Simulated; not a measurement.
# Lattice dynamics of (AlP)2(BeTe)1 [001] superlattice, started as zinc blende

Task: relax (AlP)2(BeTe)1 [001] superlattice, started as zinc blende, then find its harmonic phonons.

Main program and level: unnamed code; DFT PBE, scalar-relativistic, plane waves, PAW.

Most raw output is cut from this account.

The structure was built from a prototype and need not be the compound's stable phase.

In doubt: the program warns that the response may not be converged on this k-mesh (step 5), which bears on the force constants and all frequencies.

**1. The structure**

It takes space group Imm2 (No. 44, orthorhombic). Conventional cell: a = 3.901 Å, b = 3.901 Å, c = 16.550 Å, α = 90.00°, β = 90.00°, γ = 90.00°. Nearest to Al lie 2 Te at 2.39 Å and 2 P at 2.39 Å. Nearest to Al lie 4 P at 2.39 Å. Nearest to Be lie 2 Te at 2.39 Å and 2 P at 2.39 Å. Nearest to P lie 4 Al at 2.39 Å. Nearest to P lie 2 Be at 2.39 Å and 2 Al at 2.39 Å. Te has 2 Be at 2.39 Å and 2 Al at 2.39 Å nearest. Farther neighbours and most contacts between anions are not listed.

**2. Coarse relaxation**

The start is far from rest, so a relaxation with loose tolerances brings it close first.

Input file input.yaml:

```yaml
crystal:
  lattice:
    - [2.75833, 2.75833, 0.0]
    - [-2.75833, 2.75833, 0.0]
    - [2.75833, 0.0, 8.275]
  atoms:
    - { symbol: Al, position: [0.0, 0.0, 0.0] }
    - { symbol: Al, position: [0.333333, 0.666667, 0.333333] }
    - { symbol: Be, position: [0.666667, 0.333333, 0.666667] }
    - { symbol: P, position: [0.416667, 0.083333, 0.166667] }
    - { symbol: P, position: [0.75, 0.75, 0.5] }
    - { symbol: Te, position: [0.083333, 0.416667, 0.833333] }
kpoints:
  mp_grid: { grid: [6, 6, 6] }
hamiltonian:
  xc: pbe
scf:
  occupations: { method: gaussian, width: 0.1 }
output:
  forces: true
  stress: true
  eigenvalues: true
relax:
  adjacent_minimum: "off"
  f_tol: 0.05
  max_steps: 80
  cell: { stress_tol: 0.5 }
```

Command:

```console
> dft run input.yaml --threads 8 --pin off --max-ram 14336MiB --backend cpu --events-out ev --progress --plain --runs-dir out
```

The job ended after 7.3 s (8 threads of Intel Xeon 6975P-C (Granite Rapids), shared host; peak memory 0.6 GiB).

The steps of the relaxation:

| step | energy less that of the first step (eV) | largest force component (eV/Å) | pressure (GPa) | volume (Å³) |
| --- | --- | --- | --- | --- |
| 1 | 0.0000 | 3.8025 | 4.24 | 125.92 |
| 2 | -0.9622 | 0.8906 | 0.74 | 128.18 |
| 3 | -1.0037 | 0.5588 | -1.27 | 131.32 |
| 4 | -1.0617 | 0.0748 | -0.17 | 129.48 |
| 5 | -1.0626 | 0.0246 | 0.07 | 128.96 |
| 6* | -1.0632 | 0.0246 | 0.07 | 128.96 |

Relaxation steps marked * repeat the geometry before them on a plane-wave basis chosen anew for their cell, so energy and pressure can jump there.

The run keeps the 4 symmetry operations that it works with, so distortions that break them were not tested.

| conventional cell, symmetrised | before | after | change |
| --- | --- | --- | --- |
| a (Å) | 3.901 | 3.904 | +0.1 % |
| b (Å) | 3.901 | 3.932 | +0.8 % |
| c (Å) | 16.550 | 16.802 | +1.5 % |
| volume (Å³/atom) | 20.99 | 21.49 | +2.4 % |

The atoms that moved most (Å, as changes of fractional coordinates times the final cell):

| atom | dx | dy | dz | length |
| --- | --- | --- | --- | --- |
| Be3 | 0.000 | 0.000 | -0.314 | 0.314 |
| Al1 | 0.000 | 0.000 | 0.193 | 0.193 |
| Te6 | 0.000 | 0.000 | -0.177 | 0.177 |
| Al2 | 0.000 | 0.000 | 0.128 | 0.128 |
| P4 | 0.000 | 0.000 | 0.103 | 0.103 |
| P5 | 0.000 | 0.000 | 0.068 | 0.068 |

The relaxed structure:

```cif
data_structure
_symmetry_space_group_name_H-M 'P 1'
_symmetry_Int_Tables_number 1
_cell_length_a 3.9316
_cell_length_b 3.9045
_cell_length_c 8.8461
_cell_angle_alpha 102.749
_cell_angle_beta 77.160
_cell_angle_gamma 90.000
_cell_volume 128.96
loop_
_atom_site_label
_atom_site_type_symbol
_atom_site_fract_x
_atom_site_fract_y
_atom_site_fract_z
_atom_site_occupancy
Al1 Al 0.98852 0.01148 0.02295 1
Al2 Al 0.32573 0.67427 0.34854 1
Be3 Be 0.68536 0.31464 0.62928 1
P4 P 0.41056 0.08944 0.17888 1
P5 P 0.74595 0.75405 0.50810 1
Te6 Te 0.09387 0.40613 0.81226 1
```

This step gave:

- pressure: 0.07454 GPa
- gap on the k-mesh: 1.366 eV
- volume per atom: 21.49 Å³
- direct gap on mesh: 1.922 eV

In this step the volume went from 20.99 to 21.49 Å³/atom.

**3. Bringing the structure to rest**

Harmonic phonons are second derivatives at a point where the forces vanish, and they are wanted at zero stress, so atoms and cell are relaxed first.

Input file input.yaml:

```yaml
crystal:
  lattice:
    - [2.7800718703, 2.7800718703, 0.0]
    - [-2.7608762888, 2.7608762888, 0.0]
    - [2.7704740795, 0.0095977907, 8.4011144291]
  atoms:
    - { symbol: Al, position: [-0.0114762794, 0.0114762794, 0.0229525589] }
    - { symbol: Al, position: [0.3257290415, 0.6742709585, 0.3485419171] }
    - { symbol: Be, position: [0.6853619134, 0.3146380866, 0.6292761733] }
    - { symbol: P, position: [0.4105619267, 0.0894380733, 0.1788761466] }
    - { symbol: P, position: [0.7459509052, 0.7540490948, 0.5080981896] }
    - { symbol: Te, position: [0.0938724927, 0.4061275073, 0.8122550146] }
kpoints:
  mp_grid: { grid: [6, 6, 6] }
hamiltonian:
  xc: pbe
scf:
  occupations: { method: gaussian, width: 0.02 }
output:
  forces: true
  stress: true
  eigenvalues: true
relax:
  adjacent_minimum: "off"
  f_tol: 0.005
  max_steps: 80
  cell: { stress_tol: 0.05 }
```

The job ended after 4.3 s (8 threads; peak memory 0.64 GiB).

Little changed from the start: no atom moved by 0.005 Å and no cell edge by 0.1 %.

Numbers from this step:

* pressure: 0.003187 GPa
* gap on the k-mesh: 1.369 eV
* volume per atom: 21.52 Å³
* direct gap on mesh: 1.924 eV

In this step the volume went from 21.49 to 21.52 Å³/atom.

**4. Tight relaxation**

Phonons need a cell at rest on their own settings, so the relaxation is repeated with tight tolerances on forces and stress on the k mesh and occupations of the first response run.

Input file input.yaml:

```yaml
crystal:
  lattice:
    - [2.7802540697, 2.7802540697, 0.0]
    - [-2.7621720301, 2.7621720301, 0.0]
    - [2.7712130499, 0.0090410197, 8.4071083698]
  atoms:
    - { symbol: Al, position: [-0.0115925581, 0.0115925581, 0.0231851162] }
    - { symbol: Al, position: [0.3258451322, 0.6741548678, 0.3483097356] }
    - { symbol: Be, position: [0.6855510782, 0.3144489218, 0.6288978435] }
    - { symbol: P, position: [0.4104338936, 0.0895661064, 0.1791322128] }
    - { symbol: P, position: [0.7461022554, 0.7538977446, 0.5077954892] }
    - { symbol: Te, position: [0.0936601986, 0.4063398014, 0.8126796027] }
kpoints:
  mp_grid: { grid: [8, 8, 8] }
hamiltonian:
  xc: pbe
scf:
  occupations: { method: fixed }
output:
  forces: true
  stress: true
  eigenvalues: true
relax:
  adjacent_minimum: "off"
  f_tol: 0.001
  max_steps: 60
  cell: { stress_tol: 0.01 }
```

Wall time 8.4 s (8 threads); peak memory 0.73 GiB; 62 s of CPU time.

Little changed from the start: no atom moved by 0.005 Å and no cell edge by 0.1 %.

Numbers from this step:

| Property | Result |
| --- | --- |
| pressure | 2.55e-4 GPa |
| gap on the k-mesh | 1.371 eV |
| direct gap on mesh | 1.931 eV |

The largest force component left is 0.99 meV/Å and the pressure is 0.000 GPa, within the tolerances set. The cell now holds 21.52 Å³/atom.

**5. Linear response at the zone centre**

The zone centre is the only wavevector solved here; it holds the modes that light can see, as far as symmetry allows. The response to a homogeneous field gives the Born charges and the dielectric tensor, and its change with displacement the Raman tensors.

Input file input.yaml:

```yaml
crystal:
  lattice:
    - [2.779064585, 2.779064585, 0.0]
    - [-2.7607153312, 2.7607153312, 0.0]
    - [2.7698899581, 0.0091746269, 8.413680994]
  atoms:
    - { symbol: Al, position: [-0.0115720959, 0.0115720959, 0.0231441918] }
    - { symbol: Al, position: [0.3258483517, 0.6741516483, 0.3483032966] }
    - { symbol: Be, position: [0.6855416454, 0.3144583546, 0.6289167092] }
    - { symbol: P, position: [0.4104294778, 0.0895705222, 0.1791410444] }
    - { symbol: P, position: [0.7460903144, 0.7539096856, 0.5078193712] }
    - { symbol: Te, position: [0.0936623066, 0.4063376934, 0.8126753868] }
kpoints:
  mp_grid: { grid: [8, 8, 8] }
hamiltonian:
  xc: pbe
scf:
  occupations: { method: fixed }
output:
  eigenvalues: true
phonons:
  method: dfpt
  dielectric: true
  rigid_motions: translations
  raman: true
```

Wall time 7.3 min (8 threads); peak memory 5.7 GiB; 54 min of CPU time.

Numbers from this step:

| Property | Result |
| --- | --- |
| sum-rule residual before enforcement | 1.29e-4 eV/Å² |
| miss of the charge sum rule | 0.01159 e |
| estimated error of the dielectric tensor | 0.04754 |
| estimated error of the Born charges | 0.02864 e |
| point group | mm2 |
| highest optical mode at the zone centre (no LO-TO term) | 535.7 cm⁻¹ |
| lowest optical zone-centre mode | 95.87 cm⁻¹ |
| mean high-frequency dielectric constant | 8.419 |
| largest Born charge (third of the trace) | -2.305 e |
| mean static dielectric constant | 10.66 |
| top of the zone-centre spectrum with the field | 547.9 cm⁻¹ |

Without the LO-TO term. Patterns of degenerate modes are one choice out of their space. Modes at Γ, with each element's share of the kinetic energy:

| mode | frequency (cm⁻¹) | symmetry | Al % | Be % | P % | Te % |
| --- | --- | --- | --- | --- | --- | --- |
| 1 | 0.0 | acoustic | 21 | 4 | 25 | 51 |
| 2 | 0.0 | acoustic | 21 | 4 | 25 | 51 |
| 3 | 0.0 | acoustic | 21 | 4 | 25 | 51 |
| 4 | 95.9 | B2 | 28 | 2 | 28 | 41 |
| 5 | 97.4 | B1 | 31 | 3 | 34 | 33 |
| 6 | 135.1 | B2 | 51 | 0 | 46 | 3 |
| 7 | 152.7 | B1 | 15 | 17 | 68 | 0 |
| 8 | 179.1 | A1 | 21 | 2 | 33 | 45 |
| 9 | 268.3 | A1 | 21 | 5 | 72 | 2 |
| 10 | 276.9 | B1 | 83 | 0 | 1 | 17 |
| 11 | 371.6 | B2 | 15 | 73 | 7 | 4 |
| 12 | 377.1 | B1 | 50 | 0 | 49 | 0 |
| 13 | 405.7 | A1 | 69 | 10 | 18 | 3 |
| 14 | 418.3 | B2 | 39 | 11 | 50 | 0 |
| 15 | 421.2 | A1 | 60 | 1 | 39 | 0 |
| 16 | 442.9 | B2 | 46 | 9 | 45 | 0 |
| 17 | 488.7 | A1 | 7 | 80 | 13 | 0 |
| 18 | 535.7 | B1 | 0 | 76 | 23 | 0 |

Displacements in mode 4 (95.9 cm⁻¹), the largest set to 1:
```
Al1 -1.00 -1.00  0.00
Al2 -0.56 -0.56  0.00
Be3  0.53  0.53  0.00
P4  -0.97 -0.97  0.00
P5  -0.45 -0.45  0.00
Te6  0.64  0.64  0.00
```

Displacements in mode 15 (421.2 cm⁻¹), the largest set to 1:
```
Al1  0.00  0.00  0.10
Al2  0.00  0.00  1.00
Be3  0.00  0.00  0.17
P4   0.00  0.00 -0.53
P5   0.00  0.00 -0.54
Te6  0.00  0.00  0.01
```

Optical modes at the zone centre, without and with the macroscopic field of the longitudinal modes; each column is sorted by frequency, so a row need not hold one and the same mode. Modes with and without the field, by row:

| rank among optical modes | no field (cm⁻¹) | q along (1, 0, 0) (cm⁻¹) | q along (0, 0, 1) (cm⁻¹) |
| --- | --- | --- | --- |
| 1 | 95.9 | 95.9 | 95.9 |
| 2 | 97.4 | 97.7 | 97.4 |
| 3 | 135.1 | 135.1 | 135.1 |
| 4 | 152.7 | 153.8 | 152.7 |
| 5 | 179.1 | 179.1 | 180.2 |
| 6 | 268.3 | 268.3 | 268.6 |
| 7 | 276.9 | 279.8 | 276.9 |
| 8 | 371.6 | 371.8 | 371.6 |
| 9 | 377.1 | 385.3 | 377.1 |
| 10 | 405.7 | 405.7 | 410.2 |
| 11 | 418.3 | 419.5 | 418.3 |
| 12 | 421.2 | 421.2 | 442.9 |
| 13 | 442.9 | 466.5 | 455.7 |
| 14 | 488.7 | 488.7 | 497.8 |
| 15 | 535.7 | 547.9 | 535.7 |

Born charge (rows field, columns displacement) (e), principal values of the symmetric part by kind of site:

| atom | atoms with these values | low | middle | high | mean |
| --- | --- | --- | --- | --- | --- |
| Al1 | 1 | 2.15 | 2.24 | 2.41 | 2.27 |
| Al2 | 1 | 2.27 | 2.29 | 2.35 | 2.30 |
| Be3 | 1 | 1.39 | 1.46 | 1.51 | 1.45 |
| P4 | 1 | -2.32 | -2.30 | -2.30 | -2.30 |
| P5 | 1 | -2.37 | -2.19 | -2.01 | -2.19 |
| Te6 | 1 | -1.90 | -1.39 | -1.30 | -1.53 |

In full for Te6:

```
-1.34  0.04  0.00
 0.04 -1.34  0.00
 0.00  0.00 -1.90
```

High-frequency dielectric tensor:

```
8.28 0.11 0.00
0.11 8.28 0.00
0.00 0.00 8.70
```

Static dielectric tensor (ions relaxed, fixed cell):

```
10.52 -0.17  0.00
-0.17 10.52  0.00
 0.00  0.00 10.95
```

Transverse modes. Infrared lines, with heights relative to the strongest:

| position (cm⁻¹) | relative intensity |
| --- | --- |
| 96 | 0.1 |
| 97 | 0.3 |
| 135 | 0.0 |
| 153 | 2.0 |
| 179 | 1.2 |
| 268 | 0.6 |
| 277 | 11 |
| 372 | 1.7 |
| 377 | 46 |
| 406 | 35 |
| 418 | 8.8 |
| 421 | 64 |
| 443 | 100 |
| 489 | 11 |
| 536 | 46 |

Activity x (w_L - w)^4 (n + 1)/w, 532 nm, 300 K; the tensors are static ones, while 532 nm light lies above the computed direct gap, where resonance would change the heights; modes without the macroscopic field alone. Raman lines, with heights relative to the strongest:

| position (cm⁻¹) | relative intensity |
| --- | --- |
| 96 | 93 |
| 97 | 36 |
| 135 | 4.0 |
| 153 | 1.3 |
| 179 | 100 |
| 268 | 4.5 |
| 277 | 2.7 |
| 372 | 1.5 |
| 377 | 1.3 |
| 406 | 20 |
| 418 | 28 |
| 421 | 58 |
| 443 | 25 |
| 489 | 14 |
| 536 | 11 |

Static second-order susceptibility (pm/V), twice the coefficient d of second-harmonic generation. Second order susceptibility, by row:

| field along | xx | yy | zz | yz | xz | xy |
| --- | --- | --- | --- | --- | --- | --- |
| x | 0 | 0 | 0 | 49.22 | 7.82 | 0 |
| y | 0 | 0 | 0 | 7.82 | 49.22 | 0 |
| z | 7.82 | 7.82 | -0.65 | 0 | 0 | 49.22 |

Before it was imposed, the acoustic sum rule was missed by 1.3e-4 eV/Å² and the charge sum rule by 0.012 e. Small misses are needed for a sound result but don't prove that mesh and cutoff are converged. The lowest optical mode is real, 95.9 cm⁻¹.

The log warns of the k mesh: “the force constants stand on the 8×8×8 k-mesh, whose period is 11.91 times the interband length at k = (0.0000, 0.0000, 0.0000), direct gap 1.931 eV, under 14: take them and everything formed from them as unconverged”.

**6. Another isotope**

An isotope changes the mass and not the force constants, so no new electronic calculation is needed; the shifts show which modes move this element.

The same force constants with the mass of Te changed from 127.600 to 129.906 u (phonopy, no LO-TO term). Both lists are sorted by frequency; levels can cross, so a row need not hold one and the same mode. Modes under 3 cm⁻¹ are left out. Isotope shifts, by row:

| q | rank | natural mass (cm⁻¹) | changed mass (cm⁻¹) |
| --- | --- | --- | --- |
| 0 0 0 | 4 | 95.87 | 95.52 |
| 0 0 0 | 5 | 97.39 | 97.11 |
| 0 0 0 | 6 | 135.1 | 135.1 |
| 0 0 0 | 7 | 152.7 | 152.7 |
| 0 0 0 | 8 | 179.1 | 178.4 |
| 0 0 0 | 9 | 268.3 | 268.2 |
| 0 0 0 | 10 | 276.9 | 276.4 |
| 0 0 0 | 11 | 371.6 | 371.5 |
| 0 0 0 | 12 | 377.1 | 377.1 |
| 0 0 0 | 13 | 405.7 | 405.6 |
| 0 0 0 | 14 | 418.3 | 418.3 |
| 0 0 0 | 15 | 421.2 | 421.2 |
| 0 0 0 | 16 | 442.9 | 442.9 |
| 0 0 0 | 17 | 488.7 | 488.7 |
| 0 0 0 | 18 | 535.7 | 535.7 |

A mode of this element alone would shift by -0.89 %. The highest zone-centre frequency without the field goes from 535.7 to 535.7 cm⁻¹ (+0.0 %). The product of the frequency ratios over all optical modes at Γ is 0.987; the product rule, (m/m′)^(3k/2) (M′/M)^(3/2) with k = 1 such atoms and M the mass of the cell, gives 0.987.

**7. Outcome**

| Property | Result |
| --- | --- |
| space group after relaxation (within 0.01 Å) | Imm2 |
| volume per atom | 21.5 Å³ |
| gap on the k-mesh | 1.37 eV |
| highest optical mode at the zone centre (no LO-TO term) | 536 cm⁻¹ |
| top of the zone-centre spectrum with the field | 548 cm⁻¹ |
| lowest optical zone-centre mode | 95.9 cm⁻¹ |
| mean high-frequency dielectric constant | 8.42 |
| mean static dielectric constant | 10.7 |
| largest Born charge (third of the trace) | -2.30 e |
| imaginary modes at Γ (the only wavevector solved) | none |

**Reading.** The structure is stable against zone-centre distortions, since no mode there is imaginary; other wavevectors were not solved, so zone-boundary instabilities are untested. Without the field, the optical modes at Γ span 96 to 536 cm⁻¹. No dispersion was computed. The highest mode in this list at Γ, 535.7 cm⁻¹, is mostly motion of Be (76 % of the kinetic energy). With the macroscopic field of the longitudinal modes the top of the zone-centre spectrum lies at 548 cm⁻¹, against 536 cm⁻¹ without it. Lattice motion raises the mean dielectric constant from 8.419 to 10.66. The strongest infrared line is at 443 cm⁻¹. Averaged over orientations, the strongest Raman line at 532 nm and 300 K is at 179 cm⁻¹, among the modes without the field; their longitudinal partners can be Raman active too. The tensors are the static, non-resonant ones, while 532 nm light (2.33 eV) lies above the computed gap. With the field response the log warns that the k mesh is coarse for the force constants too, so the frequencies may not be converged. Spin-orbit coupling is left out, which can matter for the heavy elements here. The starting cell was built on a prototype and not taken from a measurement, so the phase need not exist. These are harmonic frequencies at zero temperature: anharmonic shifts, linewidths and thermal expansion are left out.

[Logs are printed without paths, hosts, clocks, repeated set-up lines and the standing remarks that a program may print on its own settings, such as how far it seeks lower states.]

[Hosts, paths, dates, database ids (printed as entryN), source tags and the programs' standing remarks are cut or masked in the printed files.]
